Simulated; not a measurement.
# Simulated STM of Co monolayer on Al(111), started ferromagnetic, part 2 of 3

Aim: Tersoff-Hamann images and vacuum spectra of Co monolayer on Al(111), started ferromagnetic.

Plane-wave DFT, PBE, built-in PAW (the session's first sound run).

So far, work function, upper face (eV): step 2 (relaxation) 4.55.

## (3) Images and spectra

This step: plane-wave DFT, PBE, built-in PAW; Tersoff-Hamann images.

In the Tersoff-Hamann model the current follows the density of the states between the Fermi level and the bias, at the tip's place. That density is a faint tail, so the mesh is dense, empty bands are added and converged tightly, and narrow windows give the spectrum.

The input, input.yaml:

```yaml
crystal:
  lattice:
    - [5.7275649276, 0.0, 0.0]
    - [1.4318912319, 2.4801083646, 0.0]
    - [0.0, 0.0, 26.3530743609]
  atoms:
    - { symbol: Al, position: [0.33333333, 0.66666667, 0.3225430128] }
    - { symbol: Al, position: [0.83333333, 0.66666667, 0.3225430128] }
    - { symbol: Al, position: [0.0, 0.0, 0.4112715064] }
    - { symbol: Al, position: [0.5, 0.0, 0.4112715064] }
    - { symbol: Al, position: [0.1668529346, 0.3342489071, 0.4982675343] }
    - { symbol: Al, position: [0.6668529346, 0.3342489071, 0.4982675343] }
    - { symbol: Al, position: [0.3341473211, 0.6670969423, 0.5870317834] }
    - { symbol: Al, position: [0.8341473211, 0.6670969423, 0.5870317834] }
    - { symbol: Co, position: [0.0009718135, 0.0001958248, 0.6532648246], spin: 3.0 }
    - { symbol: Co, position: [0.5009718135, 0.0001958248, 0.6532648246], spin: 3.0 }
magnetization:
  spin_polarized: true
kpoints:
  mp_grid: { grid: [12, 24, 1] }
hamiltonian:
  xc: pbe
scf:
  occupations: { method: fermi_dirac, width: 0.05 }
  convergence: { dr2_threshold: 1.0e-09 }
  n_extra_bands: 22
efield:
  axis: 3
  dipole_correction: true
  ramp_position: 0.97
  ramp_width: 0.06
output:
  band_densities:
    - { e_range: [-0.05, 0] }
    - { e_range: [-0.4, 0] }
    - { e_range: [-1.2, 0] }
    - { e_range: [0, 0.05] }
    - { e_range: [0, 0.4] }
    - { e_range: [0, 1.2] }
    - { e_range: [-2.0, -1.8] }
    - { e_range: [-1.8, -1.6] }
    - { e_range: [-1.6, -1.4] }
    - { e_range: [-1.4, -1.2] }
    - { e_range: [-1.2, -1.0] }
    - { e_range: [-1.0, -0.8] }
    - { e_range: [-0.8, -0.6] }
    - { e_range: [-0.6, -0.4] }
    - { e_range: [-0.4, -0.2] }
    - { e_range: [-0.2, 0.0] }
    - { e_range: [0.0, 0.2] }
    - { e_range: [0.2, 0.4] }
    - { e_range: [0.4, 0.6] }
    - { e_range: [0.6, 0.8] }
    - { e_range: [0.8, 1.0] }
    - { e_range: [1.0, 1.2] }
    - { e_range: [1.2, 1.4] }
    - { e_range: [1.4, 1.6] }
    - { e_range: [1.6, 1.8] }
    - { e_range: [1.8, 2.0] }
  band_residual_tolerance: 0.0001
  dos: { projected: true, e_range: [-5, 4] }
  write_potential: true
  write_density: true
  volumetric_format: npy
```

Started as:

```console
dft run input.yaml --threads 2 --pin off --max-ram 3072MiB --backend cpu --events-out ev --progress --plain --runs-dir out
```

Numbers of over 12 decimals in the logs are rounded to 6 here.

What it wrote:

```text
[...]
Crystal: 10 atoms, lattice volume = 374.345 Å³
Basis set: ecut = 420 eV, 7333 PW (Γ)
Bands: 51, of which v1, the nominal top of the filled ones, is band 29 counted from 1 (28 counted from 0)
Symmetry: 2 space group operations
k-points: 146 of 288 (time reversal used)
[...]
Starting moments: Σ|m| = 6 μB on 2 of 10 sites
[...]
SCF iter   1: F=—  HF=-14549.855767 eV  |F-HF|=—  |Δ(HF+E_count)|=         —  Δρ=4.42e-2 (↑4.26e-2 ↓4.42e-2)  dr2=2.03e1  dr2_m=5.98e0  M=3.006 μB ∫|m|=3.469 μB  β_m=0.60  ethr=3.10e-3  p=-0.000 e·Å  D=-1.38e-7 V/Å  ΔV_dip=0.00 eV  dr2_dipole=4.83e0  V_vac-E_F(+/−)=6.88/6.88 eV  ⟨swp⟩=9.2  Hψ=84983  notcnv=0  defer=1062
[...]
SCF iter  15: F=-14549.666950 eV  HF=-14549.666950 eV  |F-HF|=2.00e-11  |Δ(HF+E_count)|=  7.82e-11  Δρ=7.44e-8 (↑3.28e-8 ↓7.44e-8)  dr2=8.19e-11  dr2_m=2.49e-12  M=2.300 μB ∫|m|=2.950 μB  ethr=1.00e-12  p=-0.044 e·Å  D=-2.15e-2 V/Å  ΔV_dip=0.57 eV  dr2_dipole=1.40e-11  V_vac-E_F(+/−)=4.54/3.97 eV  ⟨swp⟩=21.8  Hψ=102133  notcnv=0
SCF 1 converged in 15 iterations: F = -14549.666950 eV  dr2 = 8.19e-11
[...]
WARN: The input density's exchange-correlation potential varies sharply where the density is thin. Do not read a vacuum level from v_tot or v_xc, or from such a field of the output density. On a cell that repeats whose density bears no net charge and no dipole along the vacuum's axis use v_es (v_loc + v_h of the components); under efield.dipole_correction with no amplitude use v_es + v_field, which holds any external [...]
SCF converged after 15 iterations
the last check of whether an eigenvalue changes by more than its tolerance under the output density was not made (no_room)
Magnetization: 2.3005 μB (30.1502 up, 27.8498 down)
Absolute magnetization: 2.9541 μB (∫|ρ↑−ρ↓|, with the PAW one-centre terms)
[...]
Per-site moments (μB) at R_I (Å): [(0.00657875, 1.181310), (0.00657875, 1.181310), (0.00443888, 1.165437), (0.00443888, 1.165437), (0.00464999, 1.165437), (0.00464999, 1.165437), (-0.029638, 0.991523), (-0.029638, 0.991523), (1.235687, 0.991523), (1.235687, 0.991523)]
Free energy (F): -14549.666950 eV
[...]
Internal energy: -14549.611102 eV  (E = F + TS)
E sigma→0 (E₀):  -14549.639026 eV
Entropy (-TS):   -0.055848 eV (-5.585 meV/atom)
Fermi energy:    1.375527 eV
Dipole field:    D = -0.021449 V/Å  (p = -0.044373 e·Å, saw-weighted, corrected)
Work function:   Φ+ = 4.5378 eV   Φ− = 3.9725 eV
[...]
--- Band table (eV; the first three rows and the last of 292) ---
  k-point 0 ↑: bands = [... 25 lower, 0.2456, 0.3215, 0.4012, 0.4013, 0.6820, 1.1855, 1.6586, 1.7140, ... 18 higher]
  k-point 1 ↑: bands = [... 25 lower, 0.2124, 0.3970, 0.4258, 0.4464, 0.5914, 1.1375, 1.7199, 1.8872, ... 18 higher]
  k-point 2 ↑: bands = [... 25 lower, 0.1261, 0.3546, 0.3849, 0.5010, 0.7883, 1.0866, 1.8911, 2.1118, ... 18 higher]
  k-point 145 ↓: bands = [... 25 lower, 0.7872, 0.8525, 0.8525, 1.4974, 1.4974, 1.9739, 1.9739, 2.2769, ... 18 higher]
--- Band densities, each state counted as filled ---
  window                                       electrons  max residual (eV)  cut levels
  e_range: [-0.05, 0]                0.083333 + 0.104167             2.0e-6           0
  e_range: [-0.4, 0]                 0.954861 + 2.291667             3.0e-6           0
  e_range: [-1.2, 0]                 4.055556 + 6.621528             3.2e-6           0
  e_range: [0, 0.05]                 0.145833 + 0.354167             2.8e-6           0
  e_range: [0, 0.4]                  0.972222 + 1.750000             1.0e-5           0
  e_range: [0, 1.2]                  2.625000 + 4.472222             4.8e-5           0
  e_range: [-2, -1.8]                0.777778 + 0.312500             2.2e-6           0
  e_range: [-1.8, -1.6]              1.569444 + 0.496528             2.5e-6           0
  e_range: [-1.6, -1.4]              1.489583 + 1.048611             2.2e-6           0
  e_range: [-1.4, -1.2]              1.704861 + 0.739583             2.5e-6           0
  e_range: [-1.2, -1]                0.888889 + 0.694444             2.5e-6           0
  e_range: [-1, -0.8]                0.902778 + 0.895833             3.0e-6           0
  e_range: [-0.8, -0.6]              0.781250 + 1.381944             3.0e-6           0
  e_range: [-0.6, -0.4]              0.527778 + 1.357639             3.2e-6           0
  e_range: [-0.4, -0.2]              0.583333 + 1.888889             2.7e-6           0
  e_range: [-0.2, 0]                 0.371528 + 0.402778             3.0e-6           0
  e_range: [0, 0.2]                  0.583333 + 1.121528             7.7e-6           0
  e_range: [0.2, 0.4]                0.388889 + 0.628472             1.0e-5           0
  e_range: [0.4, 0.6]                0.520833 + 0.791667             4.2e-5           0
  e_range: [0.6, 0.8]                0.444444 + 0.701389             4.8e-5           0
  e_range: [0.8, 1]                  0.395833 + 0.729167             4.5e-5           0
  e_range: [1, 1.2]                  0.291667 + 0.500000             4.8e-5           0
  e_range: [1.2, 1.4]                0.552083 + 0.541667             4.9e-5           0
  e_range: [1.4, 1.6]                0.645833 + 0.614583             4.6e-5           0
  e_range: [1.6, 1.8]                0.361111 + 0.708333             4.3e-5           0
  e_range: [1.8, 2]                  0.451389 + 0.375000             4.5e-5           0
```

It took 15 min on 2 threads of Arm Neoverse N1, shared host; peak memory 2.6 GiB; 31 min of CPU time.

Reading the cycles: dr2 is the Hartree energy of the density residual (eV), the measure of convergence; HF is the Harris–Foulkes estimate of the energy, which meets the free energy F at convergence.

This step gave:

| Property | Result |
| --- | --- |
| energy at zero smearing | -14549.6390 eV |
| total moment | 2.300 μB |
| work function, upper face | 4.538 eV |
| work function, lower face | 3.973 eV |
| dipole along the normal | -0.04437 e·Å |
| decay constant at -0.05 V | 1.100 Å⁻¹ |
| decay constant at -0.4 V | 1.137 Å⁻¹ |
| decay constant at -1.2 V | 1.186 Å⁻¹ |
| decay constant at +0.05 V | 1.167 Å⁻¹ |
| decay constant at +0.4 V | 1.106 Å⁻¹ |
| decay constant at +1.2 V | 1.005 Å⁻¹ |
| step between the vacuum levels | 0.5652 eV |

Tip height over the top atom over a1 and a2. Constant current at the density 1.739e-05 e/Å^3, sample bias +0.4 V.

Values in Å, 12 rows by 16 columns, each cell a mean:
```
4.009 4.008 4.004 3.999 3.996 3.998 4.002 4.007 4.009 4.008 4.004 3.999 3.996 3.998 4.002 4.007
4.008 4.008 4.005 4.000 3.995 3.995 3.999 4.004 4.008 4.008 4.005 4.000 3.995 3.995 3.999 4.004
4.005 4.006 4.004 4.000 3.995 3.993 3.996 4.000 4.005 4.006 4.004 4.000 3.995 3.993 3.996 4.000
4.001 4.002 4.002 3.999 3.995 3.993 3.994 3.997 4.001 4.002 4.002 3.999 3.995 3.993 3.994 3.997
3.998 4.000 4.000 3.998 3.995 3.994 3.993 3.995 3.998 4.000 4.000 3.998 3.995 3.994 3.993 3.995
3.997 3.998 3.998 3.997 3.996 3.995 3.995 3.995 3.997 3.998 3.998 3.997 3.996 3.995 3.995 3.995
3.997 3.997 3.997 3.997 3.997 3.997 3.998 3.997 3.997 3.997 3.997 3.997 3.997 3.997 3.998 3.997
4.000 3.998 3.996 3.996 3.997 3.999 4.001 4.001 4.000 3.998 3.996 3.996 3.997 3.999 4.001 4.001
4.003 4.000 3.997 3.996 3.998 4.001 4.004 4.004 4.003 4.000 3.997 3.996 3.998 4.001 4.004 4.004
4.006 4.003 3.999 3.997 3.998 4.001 4.005 4.007 4.006 4.003 3.999 3.997 3.998 4.001 4.005 4.007
4.009 4.006 4.002 3.998 3.997 4.001 4.005 4.008 4.009 4.006 4.002 3.998 3.997 4.001 4.005 4.008
4.010 4.007 4.003 3.999 3.997 4.000 4.005 4.008 4.010 4.007 4.003 3.999 3.997 4.000 4.005 4.008
```
Columns: a1 from 0 to 0.95; rows upwards: a2 from 0 to 0.95.

Tip height over the top atom over a1 and a2. Constant current at the density 1.287e-05 e/Å^3, sample bias -0.05 V, tip polarisation 0.4 along the up spin.

Values in Å, 12 rows by 16 columns, each cell a mean:
```
2.56 2.55 2.53 2.50 2.47 2.48 2.51 2.54 2.56 2.55 2.53 2.50 2.47 2.48 2.51 2.54
2.55 2.55 2.53 2.50 2.47 2.47 2.50 2.53 2.55 2.55 2.53 2.50 2.47 2.47 2.50 2.53
2.53 2.53 2.52 2.50 2.47 2.47 2.48 2.51 2.53 2.53 2.52 2.50 2.47 2.47 2.48 2.51
2.50 2.51 2.51 2.49 2.47 2.46 2.47 2.48 2.50 2.51 2.51 2.49 2.47 2.46 2.47 2.48
2.49 2.49 2.49 2.49 2.47 2.47 2.47 2.47 2.49 2.49 2.49 2.49 2.47 2.47 2.47 2.47
2.47 2.48 2.48 2.47 2.47 2.47 2.47 2.47 2.47 2.48 2.48 2.47 2.47 2.47 2.47 2.47
2.48 2.47 2.46 2.46 2.47 2.48 2.49 2.49 2.48 2.47 2.46 2.46 2.47 2.48 2.49 2.49
2.49 2.48 2.46 2.46 2.48 2.49 2.50 2.51 2.49 2.48 2.46 2.46 2.48 2.49 2.50 2.51
2.51 2.49 2.47 2.46 2.48 2.50 2.52 2.53 2.51 2.49 2.47 2.46 2.48 2.50 2.52 2.53
2.54 2.51 2.49 2.47 2.48 2.50 2.53 2.55 2.54 2.51 2.49 2.47 2.48 2.50 2.53 2.55
2.55 2.53 2.50 2.48 2.48 2.50 2.53 2.55 2.55 2.53 2.50 2.48 2.48 2.50 2.53 2.55
2.56 2.55 2.52 2.49 2.48 2.49 2.53 2.55 2.56 2.55 2.52 2.49 2.48 2.49 2.53 2.55
```
Columns: a1 from 0 to 0.95; rows upwards: a2 from 0 to 0.95.

Tip height over the top atom over a1 and a2. Constant current at the density 4.209e-07 e/Å^3, sample bias -0.05 V, tip polarisation 0.4 along the up spin.

Ten even steps from '0' (3.994 Å) to '9' (4.009 Å):
```
99753123689975312368
99753113579975311357
88753112468875311246
77753111357775311135
56653101245665310124
45553100134555310013
34433100123443310012
23332110112333211011
12222111111222211111
11111111111111111111
11101122221110112222
21000123332100012333
32100134443210013444
53100135555310013555
54200135675420013567
75310135777531013577
87421135788742113578
97531135799753113579
98632135799863213579
99752124799975212479
```
Columns: a1 from 0 to 0.95; rows upwards: a2 from 0 to 0.95.

Tip height over the top atom over a1 and a2. Constant current at the density 4.317e-04 e/Å^3, sample bias -0.4 V.

Ten even steps from '0' (2.470 Å) to '9' (2.519 Å):
```
66777667766677766776
66777777776677777777
66678888876667888887
66678999876667899987
66678999876667899987
65567999976556799997
65457899976545789997
64345799976434579997
53234689975323468997
53213579975321357997
53102468875310246887
63101357876310135787
63100257876310025787
64200146776420014677
65210135776521013577
65321135676532113567
66432235666643223566
66543345666654334566
66654455666665445566
66666556666666655666
```
Columns: a1 from 0 to 0.95; rows upwards: a2 from 0 to 0.95.

Density over a1 and a2. Constant height 4 Å over the top atom, sample bias -0.4 V, tip polarisation 0.4 along the up spin.

Ten even steps from '_' (1.21 × 1e-5 e/Å³) to '@' (1.22 × 1e-5 e/Å³):
```
__..::==**####**--..__..::==**####**--..
....::==##%%%%##==::....::==##%%%%##==::
....::==##%%%%%%**--....::==##%%%%%%**--
::::--==##%%@@%%##==::::--==##%%@@%%##==
--::--==##@@@@@@%%**--::--==##@@@@@@%%**
==----==##@@@@@@%%##==----==##@@@@@@%%##
++----==##%%@@@@@@%%++----==##%%@@@@@@%%
**==--==**%%@@@@@@%%**==--==**%%@@@@@@%%
**==----++##@@@@@@%%**==----++##@@@@@@%%
##==----==**%%@@@@%%##==----==**%%@@@@%%
##==------**##%%%%%%##==------**##%%%%%%
**==--::--==**######**==--::--==**######
**==--::::--++********==--::::--++******
====--::::--====++++====--::::--====++++
--------------====----------------====--
::----------------::::----------------::
..::----==------::....::----==------::..
..::--========--::....::--========--::..
__..--==++**++--::____..--==++**++--::__
__..::==******==::..__..::==******==::..
```
Columns: a1 from 0 to 0.95; rows upwards: a2 from 0 to 0.95.

Local density of states 4 A over the top atom against energy, zero at the Fermi level; values in e/(Å³ eV):

| energy (eV) | mean over the cell | over the first top atom | over the second top atom | over Co (atom 9) | over Al (atom 7) |
| --- | --- | --- | --- | --- | --- |
| -1.90 | 5.0e-6 | 5.0e-6 | 5.0e-6 | 5.0e-6 | 5.0e-6 |
| -1.70 | 1.8e-5 | 1.8e-5 | 1.8e-5 | 1.8e-5 | 1.9e-5 |
| -1.50 | 2.5e-5 | 2.5e-5 | 2.5e-5 | 2.5e-5 | 2.6e-5 |
| -1.30 | 2.5e-5 | 2.4e-5 | 2.4e-5 | 2.4e-5 | 2.5e-5 |
| -1.10 | 1.5e-5 | 1.4e-5 | 1.4e-5 | 1.4e-5 | 1.5e-5 |
| -0.90 | 1.7e-5 | 1.6e-5 | 1.6e-5 | 1.6e-5 | 1.7e-5 |
| -0.70 | 4.4e-5 | 4.4e-5 | 4.4e-5 | 4.4e-5 | 4.4e-5 |
| -0.50 | 4.3e-5 | 4.2e-5 | 4.2e-5 | 4.2e-5 | 4.4e-5 |
| -0.30 | 6.4e-5 | 6.2e-5 | 6.2e-5 | 6.2e-5 | 6.5e-5 |
| -0.10 | 1.1e-5 | 1.1e-5 | 1.1e-5 | 1.1e-5 | 1.1e-5 |
| -0.03 | 1.2e-5 | 1.2e-5 | 1.2e-5 | 1.2e-5 | 1.2e-5 |
| 0.03 | 3.5e-5 | 3.5e-5 | 3.5e-5 | 3.5e-5 | 3.5e-5 |
| 0.10 | 3.3e-5 | 3.4e-5 | 3.4e-5 | 3.4e-5 | 3.3e-5 |
| 0.30 | 5.3e-5 | 5.5e-5 | 5.5e-5 | 5.5e-5 | 5.3e-5 |
| 0.50 | 1.2e-4 | 1.2e-4 | 1.2e-4 | 1.2e-4 | 1.1e-4 |
| 0.70 | 1.1e-4 | 1.1e-4 | 1.1e-4 | 1.1e-4 | 1.1e-4 |
| 0.90 | 1.5e-4 | 1.5e-4 | 1.5e-4 | 1.5e-4 | 1.5e-4 |
| 1.10 | 1.2e-4 | 1.2e-4 | 1.2e-4 | 1.2e-4 | 1.2e-4 |
| 1.30 | 1.8e-4 | 1.9e-4 | 1.9e-4 | 1.9e-4 | 1.8e-4 |
| 1.50 | 2.0e-4 | 2.0e-4 | 2.0e-4 | 2.0e-4 | 1.9e-4 |
| 1.70 | 2.2e-4 | 2.2e-4 | 2.2e-4 | 2.2e-4 | 2.2e-4 |
| 1.90 | 9.3e-5 | 9.5e-5 | 9.5e-5 | 9.5e-5 | 9.1e-5 |

The spin polarisation of the vacuum states at 4 A by energy, zero at the Fermi level:

| energy (eV) | mean over the cell | over the first top atom | over the second top atom | over Co (atom 9) | over Al (atom 7) |
| --- | --- | --- | --- | --- | --- |
| -1.90 | -0.121 | -0.0921 | -0.0921 | -0.0921 | -0.129 |
| -1.70 | 0.629 | 0.626 | 0.626 | 0.626 | 0.632 |
| -1.50 | 0.493 | 0.500 | 0.500 | 0.500 | 0.488 |
| -1.30 | 0.601 | 0.615 | 0.615 | 0.615 | 0.595 |
| -1.10 | 0.00800 | 0.0332 | 0.0332 | 0.0332 | 0.00276 |
| -0.90 | -0.160 | -0.128 | -0.128 | -0.128 | -0.160 |
| -0.70 | -0.170 | -0.139 | -0.139 | -0.139 | -0.182 |
| -0.50 | -0.257 | -0.222 | -0.222 | -0.222 | -0.285 |
| -0.30 | -0.581 | -0.563 | -0.563 | -0.563 | -0.597 |
| -0.10 | 0.196 | 0.201 | 0.201 | 0.201 | 0.194 |
| -0.03 | -0.758 | -0.781 | -0.781 | -0.781 | -0.744 |
| 0.03 | -0.275 | -0.256 | -0.256 | -0.256 | -0.282 |
| 0.10 | -0.0478 | -0.0408 | -0.0408 | -0.0408 | -0.0480 |
| 0.30 | 0.275 | 0.262 | 0.262 | 0.262 | 0.284 |
| 0.50 | -0.133 | -0.140 | -0.140 | -0.140 | -0.130 |
| 0.70 | 0.370 | 0.361 | 0.361 | 0.361 | 0.376 |
| 0.90 | -0.0723 | -0.0717 | -0.0717 | -0.0717 | -0.0714 |
| 1.10 | -0.546 | -0.546 | -0.546 | -0.546 | -0.545 |
| 1.30 | 0.0507 | 0.0517 | 0.0517 | 0.0517 | 0.0513 |
| 1.50 | -0.0285 | -0.0330 | -0.0330 | -0.0330 | -0.0250 |
| 1.70 | -0.341 | -0.339 | -0.339 | -0.339 | -0.340 |
| 1.90 | 0.265 | 0.263 | 0.263 | 0.263 | 0.266 |

States from -0.4 to 0 eV. The planar mean of the window's density by height over the top atom:

| height over the top atom (Å) | planar mean of the window's density (e/Å³) |
| --- | --- |
| 1.50 | 0.00411 |
| 1.75 | 0.00234 |
| 2.00 | 0.00132 |
| 2.25 | 7.5e-4 |
| 2.50 | 4.3e-4 |
| 2.75 | 2.5e-4 |
| 3.00 | 1.4e-4 |
| 3.25 | 8.1e-5 |
| 3.50 | 4.6e-5 |
| 3.75 | 2.6e-5 |
| 4.00 | 1.5e-5 |
| 4.25 | 8.4e-6 |
| 4.50 | 4.8e-6 |
| 4.75 | 2.7e-6 |
| 5.00 | 1.5e-6 |
| 5.25 | 8.4e-7 |
| 5.50 | 4.7e-7 |
| 5.75 | 2.6e-7 |
| 6.00 | 1.5e-7 |
| 6.25 | 8.2e-8 |
| 6.50 | 4.6e-8 |
| 6.75 | 2.6e-8 |
| 7.00 | 1.4e-8 |
| 7.25 | 7.8e-9 |

Projected DOS per atom over height of the atomic layer and energy from the Fermi level. Layers: Al2 Al2 Al2 Al2 Co2 from below.

Ten even steps from '_' (0.11 states/eV) to '@' (3.92 states/eV), each cell a mean:
```
__________
....______
....______
__________
__________
..______..
..______..
________::
..______::
..______--
________##
________%%
________@@
________@@
________==
________==
________::
________..
__________
__________
__________
__________
```
Columns: height of the atomic layer (Å) from 8.5 to 17.2 (not evenly spaced); rows upwards: energy from the Fermi level (eV) from -4.97 to 3.92.

Spin density in the ca plane at fractional y = 0.000, with atoms of Al and Co within 0.2 Å of it.

Ten even steps from '0' (0.0 e/Å³) to '9' (3.3 e/Å³), each cell a mean:
```
00000000000000000000000035100000000000000000
00000000000000000000000000000000000000000000
00000000000000000000000000000000000000000000
00000000000000000000000000000000000000000000
00000000000000000000000000000000000000000000
00000000000000000000000000000000000000000000
00000000000000000000000046100000000000000000
00000000000000000000000169100000000000000000
00000000000000000000000012000000000000000000
00000000000000000000000000000000000000000000
00000000000000000000000000000000000000000000
00000000000000000000000000000000000000000000
00000000000000000000000000000000000000000000
00000000000000000000000012000000000000000000
00000000000000000000000179200000000000000000
```
Columns run along c (16.0 Å, from fractional 0.32 to 0.92 of the cell), rows up along a (5.7 Å). Atoms in or near the plane, at fractional coordinates: Al at (0.41, 0.00), Al at (0.41, 0.50), Co at (0.65, 0.00), Co at (0.65, 0.50).

Band density in the ca plane at fractional y = 0.000, with atoms of Al and Co within 0.2 Å of it.

Ten steps, logarithmic in the rise over the least value, from '0' (0.00 × 1e-2 Å⁻³) to '9' (7.91 × 1e-2 Å⁻³), each cell a mean:
```
11112210011111111100013578631000000000000000
11112211111122111110001234210000000000000000
11111111111222111110001111100000000000000000
11111111112222111110000000000000000000000000
11111111111222111110001111100000000000000000
11112211111122111110011244310000000000000000
11112210011111111100013588631000000000000000
11112210011111111100013699731000000000000000
11112211111111111110012356421000000000000000
11111211111222111110001122110000000000000000
11111111111222111110000001000000000000000000
11111111111222111110000011000000000000000000
11111211111222111110001122110000000000000000
11112211111111111110012356421000000000000000
11112210011111111100013699741000000000000000
```
Columns run along c (16.0 Å, from fractional 0.32 to 0.92 of the cell), rows up along a (5.7 Å). Atoms in or near the plane, at fractional coordinates: Al at (0.41, 0.00), Al at (0.41, 0.50), Co at (0.65, 0.00), Co at (0.65, 0.50).

(Part 2 of 3 ends here.)

[Logs are printed without paths, hosts, clocks, repeated set-up lines and the standing remarks that a program may print on its own settings, such as how far it seeks lower states.]

[Hosts, paths, dates, database ids (printed as entryN), source tags and the programs' standing remarks are cut or masked in the printed files.]
